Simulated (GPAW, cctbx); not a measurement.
## What do these deviations say about the bonding?

Rb3ReH6, Fm-3m (no. 225), a = 8.9612 Å, b = 8.9612 Å, c = 8.9612 Å, α = 90.00°, β = 90.00°, γ = 90.00°.

| atom | mult. | x | y | z |
| --- | --- | --- | --- | --- |
| Re1 | 4 | 0 | 0 | 0 |
| Rb1 | 4 | 1/2 | 0 | 0 |
| Rb2 | 8 | 1/4 | 3/4 | 3/4 |
| H1 | 24 | 0.8006 | 0 | 0 |

The start was made by putting kin elements into a known structure type; the compound need not exist, or be stable, in this form.

Absolute values of the static structure factors of the conventional cell from DFT (PBE, GPAW) against free spherical atoms, in electrons:

```csv
hkl,d (Å),free atoms,crystal
111,5.174,153.78,155.84
020,4.481,153.25,155.37
022,3.168,639.07,637.74
131,2.702,136.68,135.57
222,2.587,127.63,123.35
040,2.240,593.09,595.69
133,2.056,127.29,125.30
042,2.004,131.27,131.45
242,1.829,543.56,542.23
333,1.725,120.63,118.54
```

**Question.** Which way does charge move, and which reflections show it best?

Project each element's phase sum on the total phase. |F| rises if density moves to atoms that scatter in phase and falls if it moves to atoms that scatter against it; the rule is for low angles, since changes of shape take over beyond. Where all elements are in phase the terms compete, and the compactness of the donor's and the acceptor's density matters too.

| hkl | Re in phase | Rb in phase | H in phase | change (e) | (%) |
| --- | --- | --- | --- | --- | --- |
| 111 | +4.0 | -4.0 | +7.5 | +2.06 | +1.3 |
| 020 | +4.0 | -4.0 | +9.6 | +2.12 | +1.4 |
| 022 | +4.0 | +12.0 | -4.9 | -1.34 | -0.2 |
| 131 | +4.0 | -4.0 | -1.5 | -1.11 | -0.8 |
| 222 | +4.0 | -4.0 | -19.3 | -4.29 | -3.4 |
| 040 | +4.0 | +12.0 | +18.3 | +2.60 | +0.4 |
| 133 | +4.0 | -4.0 | -10.6 | -2.00 | -1.6 |
| 042 | +4.0 | -4.0 | +3.9 | +0.18 | +0.1 |

Low-angle reflections that set elements apart and change by more than 0.05 e: 111, 020, 022, 131, 222, 133 and 042. The signs fit a gain of density on H and a loss on Re and Rb. The best witness is 222, -3.4 %, where H enters with -19.3. The real-space density agrees: Voronoi charges Re +0.22, Rb +0.25, H -0.16 e. The shortest bond, Re–H, has Δρ = -0.07 e/Å³ at its midpoint, a depletion.

Run times and hardware (Rb3ReH6), on shared hosts:

| program | run | level | atoms | k-mesh | cutoff | hardware | wall time |
| --- | --- | --- | --- | --- | --- | --- | --- |
| GPAW | relaxation | PBE | 10 | 4×4×4 | 670 eV | 4 MPI ranks of Arm Neoverse V2 | 91 s |
| GPAW | SCF and density | PBE | 10 | 5×5×5 | 550 eV | 4 MPI ranks of Arm Neoverse V2 | 16 s |
| cctbx | structure factors | – | – | – | – | 1 thread of Arm Neoverse V2 | 0.31 s |

Each time is that of one step. Some steps read the files of earlier runs, which need not all be listed here.

[Outputs are excerpts: Python notices, other lines and further rows are left out; steps that failed or that the build refused (PBEsol, TPSS) are not shown.]

[Logs are printed without paths, hosts, clocks, repeated set-up lines and the standing remarks that a program may print on its own settings, such as how far it seeks lower states.]
